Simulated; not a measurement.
# PtC (model cell, started as wurtzite): following an unstable mode

Which phase does PtC (model cell, started as wurtzite) fall into along its unstable mode, and how much energy does it gain?

Calculated with an electronic-structure code; DFT LDA, scalar-relativistic, plane waves, PAW.

This is a report of a sequence of runs, with most program output left out.

The structure was built from a prototype and need not be the compound's stable phase.

### Step 1. The structure

The structure is hexagonal, space group P6_3mc (No. 186). Conventional cell: a = 3.159 Å, b = 3.159 Å, c = 5.778 Å, α = 90.00°, β = 90.00°, γ = 120.00°. Nearest to Pt lie 4 C at 1.99 to 2.08 Å. Nearest to C lie 4 Pt at 1.99 to 2.08 Å. Farther neighbours are not listed.

Coordinates:

```cif
data_structure
_symmetry_space_group_name_H-M 'P6_3mc'
_symmetry_Int_Tables_number 186
_cell_length_a 3.1587
_cell_length_b 3.1587
_cell_length_c 5.7777
_cell_angle_alpha 90.000
_cell_angle_beta 90.000
_cell_angle_gamma 120.000
_cell_volume 49.92
loop_
_atom_site_label
_atom_site_type_symbol
_atom_site_symmetry_multiplicity
_atom_site_Wyckoff_symbol
_atom_site_fract_x
_atom_site_fract_y
_atom_site_fract_z
_atom_site_occupancy
Pt1 Pt 2 b 0.33333 0.66667 0.00739 1
C1 C 2 b 0.33333 0.66667 0.36761 1
```

### Step 2. Phonons on a q mesh

Stability and thermal properties need the whole zone. Linear response on a 3×3×2 q mesh gives force constants as far as a supercell of that size would.

The input, input.yaml:

```yaml
crystal:
  lattice:
    - [3.1586945837, 0.0, 0.0]
    - [-1.5793472918, 2.7355097523, 0.0]
    - [0.0, 0.0, 5.7777226655]
  atoms:
    - { symbol: Pt, position: [0.3333333333, 0.6666666667, 0.0073871745] }
    - { symbol: Pt, position: [0.6666666667, 0.3333333333, 0.5073871745] }
    - { symbol: C, position: [0.3333333333, 0.6666666667, 0.3676128255] }
    - { symbol: C, position: [0.6666666667, 0.3333333333, 0.8676128255] }
kpoints:
  mp_grid: { grid: [15, 15, 8] }
hamiltonian:
  xc: lda
scf:
  occupations: { method: methfessel_paxton, width: 0.15 }
output:
  eigenvalues: true
phonons:
  method: dfpt
  qmesh: [3, 3, 2]
  temperatures: { t_max: 1000, t_step: 50 }
  qpath:
    path:
      - [[0.0, 0.0, 0.0], [0.5, 0.0, 0.0], [0.33333333, 0.33333333, 0.0], [0.0, 0.0, 0.0], [0.0, 0.0, 0.5], [0.5, 0.0, 0.5], [0.33333333, 0.33333333, 0.5], [0.0, 0.0, 0.5]]
      - [[0.5, 0.0, 0.5], [0.5, 0.0, 0.0]]
      - [[0.33333333, 0.33333333, 0.5], [0.33333333, 0.33333333, 0.0]]
    npoints: 10
```

Launch:

```bash
dft run input.yaml --threads 4 --pin off --max-ram 7168MiB --backend cpu --events-out ev --progress --plain --runs-dir out
```

The job ended after 11 min (4 threads of Intel Xeon Platinum 8488C (Sapphire Rapids), shared host; peak memory 3.1 GiB).

This step gave:

| Quantity | Value |
| --- | --- |
| volume per atom | 12.48 Å³ |
| gap on the k-mesh | 0 eV |
| sum-rule residual before enforcement | 3.15e-5 eV/Å² |
| lowest frequency on the path | -94.50 cm⁻¹ |
| point group | 6mm |
| highest frequency on the path or at a solved wavevector | 645.1 cm⁻¹ |
| highest optical mode at the zone centre (no LO-TO term) | 573.2 cm⁻¹ |
| lowest optical zone-centre mode | 58.55 cm⁻¹ |
| lowest mode on the q mesh (acoustic modes at Γ apart) | -94.39 cm⁻¹ |

Frequencies (cm⁻¹) solved at each irreducible wavevector; negative means imaginary. Frequencies by wavevector, by row:

| q in reciprocal lattice units | star | mode 1 | mode 2 | mode 3 | mode 4 | mode 10 | mode 11 | mode 12 |
| --- | --- | --- | --- | --- | --- | --- | --- | --- |
| 0 0 0 | 1 | 0 | 0 | 0 | 58.5 | 553.2 | 553.2 | 573.2 |
| 0 0 -0.5 | 1 | 38.7 | 38.7 | 38.7 | 38.7 | 567 | 603.1 | 603.1 |
| 0 0.3333 0 | 6 | -94.4 | 23.7 | 64.9 | 68.9 | 543.2 | 595.4 | 629 |
| 0 0.3333 -0.5 | 6 | 58.4 | 58.4 | 65.6 | 65.6 | 551.6 | 609.5 | 609.5 |
| 0.3333 0.3333 0 | 2 | -35.7 | -35.7 | 86.4 | 86.5 | 582 | 613.6 | 613.6 |
| 0.3333 0.3333 -0.5 | 2 | 82.8 | 82.8 | 95.2 | 95.2 | 591.6 | 596.9 | 596.9 |

Interpolated from a 3×3×2 q mesh. Phonon branches along the path, in cm⁻¹:

```
    point  branch 1  branch 2  branch 3  branch 4  branch 9  branch 10  branch 11  branch 12
        Γ         0         0         0        58       552        553        553        573
  halfway       -91        30        58        64       543        545        580        609
        M       -85       -30        71        71       540        540        613        645
  halfway       -69       -21        79        79       554        560        610        635
        K       -36       -36        86        86       568        582        614        614
  halfway       -92        30        67        68       549        549        588        613
        Γ         0         0         0        58       552        553        553        573
  halfway        20        20        53        53       559        560        560        598
        A        39        39        39        39       567        567        603        603
  halfway        53        53        60        60       555        555        596        596
        L        61        61        70        70       550        550        625        625
  halfway        73        73        84        84       566        566        616        616
        H        83        83        95        95       592        592        597        597
  halfway        55        55        69        69       565        565        595        595
        A        39        39        39        39       567        567        603        603
jump to L        61        61        70        70       550        550        625        625
  halfway       -53        49        70        70       545        545        615        639
        M       -85       -30        71        71       540        540        613        645
jump to H        83        83        95        95       592        592        597        597
  halfway        50        50        91        91       579        588        606        606
        K       -36       -36        86        86       568        582        614        614
```

Symmetry leaves 6 wavevectors to solve. The lowest mode among them, the acoustic zeros apart, lies at q = (0, 0.333, 0) and is imaginary, 94.4i cm⁻¹, so the energy falls along it.

### Step 3. The mode frozen in, largest atomic shift 0 Å

The mode followed lies at q = (0.333, 0.333, 0) with frequency 35.7i cm⁻¹ and is 2-fold degenerate, one of the unstable modes though not the softest. At small amplitude the distorted cell has space group no. 157 by a symmetry search on the positions. The undistorted cell that holds it gives the zero of energy on the same k mesh.

System of this step: PtC (model cell, started as wurtzite). Symmetry: P6_3mc, No. 186, hexagonal system. The conventional cell has a = 3.159 Å, b = 3.159 Å, c = 5.778 Å, α = 90.00°, β = 90.00°, γ = 120.00°. Nearest to Pt lie 4 C at 1.99 to 2.08 Å. Nearest to C lie 4 Pt at 1.99 to 2.08 Å. Farther neighbours are not listed.

The input, input.yaml:

```yaml
crystal:
  lattice:
    - [4.7380418755, 2.7355097523, 0.0]
    - [0.0, 5.4710195045, 0.0]
    - [0.0, 0.0, 5.7777226655]
  atoms:
    - { symbol: Pt, position: [0.0, 0.3333333333, 0.0073871745] }
    - { symbol: Pt, position: [0.3333333333, 0.6666666667, 0.0073871745] }
    - { symbol: Pt, position: [0.6666666667, 1.0, 0.0073871745] }
    - { symbol: Pt, position: [0.3333333333, 1.0, 0.5073871745] }
    - { symbol: Pt, position: [0.6666666667, 0.3333333333, 0.5073871745] }
    - { symbol: Pt, position: [1.0, 0.6666666667, 0.5073871745] }
    - { symbol: C, position: [0.0, 0.3333333333, 0.3676128255] }
    - { symbol: C, position: [0.3333333333, 0.6666666667, 0.3676128255] }
    - { symbol: C, position: [0.6666666667, 1.0, 0.3676128255] }
    - { symbol: C, position: [0.3333333333, 1.0, 0.8676128255] }
    - { symbol: C, position: [0.6666666667, 0.3333333333, 0.8676128255] }
    - { symbol: C, position: [1.0, 0.6666666667, 0.8676128255] }
kpoints:
  mp_grid: { grid: [9, 9, 6] }
hamiltonian:
  xc: lda
scf:
  occupations: { method: methfessel_paxton, width: 0.15 }
output:
  forces: true
  stress: true
  eigenvalues: true
```

Elapsed: 6.6 s, on 4 threads; peak memory 0.81 GiB.

Numbers from this step:

| Property | Result |
| --- | --- |
| pressure | -0.1916 GPa |
| energy from the undistorted cell | 0 meV/atom |

The run ends at a pressure of -0.19 GPa, with forces up to 0.041 eV/Å.

### Step 4. The mode frozen in, largest atomic shift 0.14 Å

The atoms are moved along the unstable eigenvector, the largest shift by 0.14 Å, with the cell fixed.

The input, input.yaml:

```yaml
crystal:
  lattice:
    - [4.7380418755, 2.7355097523, 0.0]
    - [0.0, 5.4710195045, 0.0]
    - [0.0, 0.0, 5.7777226655]
  atoms:
    - { symbol: Pt, position: [-7.466e-07, 0.3231508949, 0.0073871242] }
    - { symbol: Pt, position: [0.343516107, 0.6666667428, 0.0073871242] }
    - { symbol: Pt, position: [0.6564839008, 1.0101823623, 0.0073872752] }
    - { symbol: Pt, position: [0.3333333601, 1.0000000123, 0.4988151992] }
    - { symbol: Pt, position: [0.6666666544, 0.3333333066, 0.4988152854] }
    - { symbol: Pt, position: [0.9999999855, 0.6666666812, 0.524530728] }
    - { symbol: C, position: [6.377e-07, 0.3425352727, 0.3676128193] }
    - { symbol: C, position: [0.324131091, 0.6666666349, 0.3676128193] }
    - { symbol: C, position: [0.6758689389, 0.9907980924, 0.3676128377] }
    - { symbol: C, position: [0.3333332404, 1.0000000411, 0.8554970446] }
    - { symbol: C, position: [0.6666666255, 0.3333334262, 0.8554971664] }
    - { symbol: C, position: [1.000000134, 0.6666665326, 0.8918438258] }
kpoints:
  mp_grid: { grid: [9, 9, 6] }
hamiltonian:
  xc: lda
scf:
  occupations: { method: methfessel_paxton, width: 0.15 }
output:
  forces: true
  stress: true
  eigenvalues: true
```

It took 8.7 s on 4 threads; peak memory 0.9 GiB; 34 s of CPU time.

This step gave:

| Item | Value |
| --- | --- |
| pressure | -0.7476 GPa |
| energy from the undistorted cell | -0.047 meV/atom |

The energy, extrapolated to zero smearing, is -0.05 meV/atom against the undistorted cell.

The run ends at a pressure of -0.75 GPa, with forces up to 0.12 eV/Å.

### Step 5. Energy along the mode, all amplitudes (two of the runs are shown above)

An imaginary frequency means negative curvature, so the energy should fall and then rise again as anharmonic terms take over.

Numbers from this step:

```
depth at the lowest point sampled  : 0.047 meV/atom
largest atomic shift at that point : 0.14 Å
```

Table of energy from the parent by largest shift of an atom, one sign:

| largest shift of an atom, one sign (Å) | energy from the parent (meV/atom) |
| --- | --- |
| 0.000 | 0 |
| 0.040 | -0.012 |
| 0.080 | -0.044 |
| 0.140 | -0.047 |
| 0.220 | 1.18 |
| 0.320 | 8.76 |

Displacement at unit largest shift by atom:

| atom | x (Å) | y (Å) | z (Å) | size |
| --- | --- | --- | --- | --- |
| Pt1 | 0.00 | -0.40 | 0.00 | 0.40 |
| Pt2 | 0.34 | 0.20 | 0.00 | 0.40 |
| Pt3 | -0.34 | 0.20 | 0.00 | 0.40 |
| Pt4 | 0.00 | 0.00 | -0.35 | 0.35 |
| Pt5 | 0.00 | 0.00 | -0.35 | 0.35 |
| Pt6 | 0.00 | 0.00 | 0.71 | 0.71 |
| C7 | 0.00 | 0.36 | 0.00 | 0.36 |
| C8 | -0.31 | -0.18 | 0.00 | 0.36 |
| C9 | 0.31 | -0.18 | 0.00 | 0.36 |
| C10 | 0.00 | 0.00 | -0.50 | 0.50 |
| C11 | 0.00 | 0.00 | -0.50 | 0.50 |
| C12 | 0.00 | 0.00 | 1.00 | 1.00 |

The lowest of the steps tried is at 0.14 Å, 0.047 meV/atom below the parent; the bottom of the well need not coincide with a step.

### Step 6. Relaxation from the frozen mode

Starting from the lowest point found, all atoms and the cell are let go, so that strain and other modes of the same symmetry can join in.

Edit input.yaml of step 4 so:

```diff
@@ -28 +28,6 @@
   eigenvalues: true
+relax:
+  adjacent_minimum: "off"
+  f_tol: 0.002
+  max_steps: 120
+  cell: { stress_tol: 0.03 }
```

Run time: 75 s. Hardware: 4 threads; peak memory 0.93 GiB; 4.9 min of CPU time.

The steps of the relaxation:

```csv
step,energy less that of the first step (eV),largest force component (eV/Å),pressure (GPa),volume (Å³)
1,0.0000,0.1228,-0.75,149.77
2,-0.0054,0.0572,0.02,149.37
3,-0.0062,0.0334,0.01,149.39
4,-0.0075,0.0187,-0.09,149.30
5,-0.0089,0.0217,0.00,148.93
6,-0.0090,0.0077,0.02,148.94
7,-0.0090,0.0014,0.00,148.95
8*,-0.0075,0.0014,-0.01,148.95
```

Relaxation steps marked * repeat the geometry before them on a plane-wave basis chosen anew for their cell, so energy and pressure can jump there.

The run keeps the 6 symmetry operations that it works with, so distortions that break them were not tested.

```csv
"conventional cell, symmetrised",before,after,change
a (Å),5.471,5.468,-0.1 %
b (Å),5.471,5.468,-0.1 %
c (Å),5.778,5.753,-0.4 %
volume (Å³/atom),12.48,12.41,-0.5 %
```

The atoms that moved most (Å, as changes of fractional coordinates times the final cell):

| atom | dx | dy | dz | length |
| --- | --- | --- | --- | --- |
| C12 | 0.000 | 0.000 | 0.044 | 0.044 |
| C11 | 0.000 | 0.000 | -0.039 | 0.039 |
| C10 | 0.000 | 0.000 | -0.039 | 0.039 |
| Pt5 | 0.000 | 0.000 | -0.038 | 0.038 |
| Pt4 | 0.000 | 0.000 | -0.038 | 0.038 |
| Pt6 | 0.000 | 0.000 | 0.037 | 0.037 |
| C9 | 0.022 | -0.012 | 0.010 | 0.027 |
| C8 | -0.022 | -0.012 | 0.010 | 0.027 |

The relaxed structure:

```xyz
12
Lattice="4.7354 2.7340 0.0000 0.0000 5.4680 0.0000 0.0000 0.0000 5.7526" Properties=species:S:1:pos:R:3 pbc="T T T"
Pt    0.0000    1.7484    0.0562
Pt    1.6428    4.5938    0.0562
Pt    3.0926    7.3278    0.0562
Pt    1.5785    6.3793    2.8314
Pt    3.1569    3.6453    2.8314
Pt    4.7354    6.3793    3.0549
C     0.0000    1.8979    2.1249
C     1.5134    4.5191    2.1249
C     3.2221    7.2531    2.1249
C     1.5785    6.3793    4.8826
C     3.1569    3.6453    4.8826
C     4.7354    6.3793    5.1748
```

Numbers from this step:

| Property | Result |
| --- | --- |
| pressure | -0.009805 GPa |
| volume per atom | 12.41 Å³ |

The distorted start has space group P31m; the relaxation ends in P31m.

### Step 7. Results

* unstable mode of the parent: q = (0.333, 0.333, 0), 36i cm⁻¹
* depth at the lowest point sampled: 0.047 meV/atom
* largest atomic shift at that point: 0.14 Å
* space group reached (within 0.01 Å): P31m
* energy gained over the parent (first relaxation, on the mesh of the frozen mode): 0.681 meV/atom
* volume per atom, phase reached: 12.4 Å³

**Reading.** Along this mode the structure falls into P31m, 0.681 meV/atom below the parent. At the parent's cell the well is 0.047 meV/atom deep on the steps tried, with its lowest point at a shift of 0.14 Å. Relaxing atoms and cell changes the gain by +0.63 meV/atom against the lowest step (energies at zero smearing). Most of the total comes from this relaxation. The modes of the phase reached were not computed on this path. How so shallow a well moves with the k mesh was not tested. Of the 4 patterns followed to their end from this parent, this one ends 18.1 meV/atom above the lowest, Cmc2_1. Another end point lies within 1 meV/atom; how such a difference moves with mesh and cutoff was not tested. Each path keeps the symmetry of its pattern, so a lower phase may lie along a pattern not tried. With no gap, or one that is small against the smearing, the frequencies hang on the k mesh and the smearing, most of all near Kohn anomalies. Spin-orbit coupling is left out, which can matter for the heavy elements here. A phonon run warned that its eigensolver left some bands unconverged in a pass. The starting cell was built on a prototype and not taken from a measurement, so the phase need not exist.

[Logs are printed without paths, hosts, clocks, repeated set-up lines and the standing remarks that a program may print on its own settings, such as how far it seeks lower states.]

[Hosts, paths, dates, database ids (printed as entryN), source tags and the programs' standing remarks are cut or masked in the printed files.]
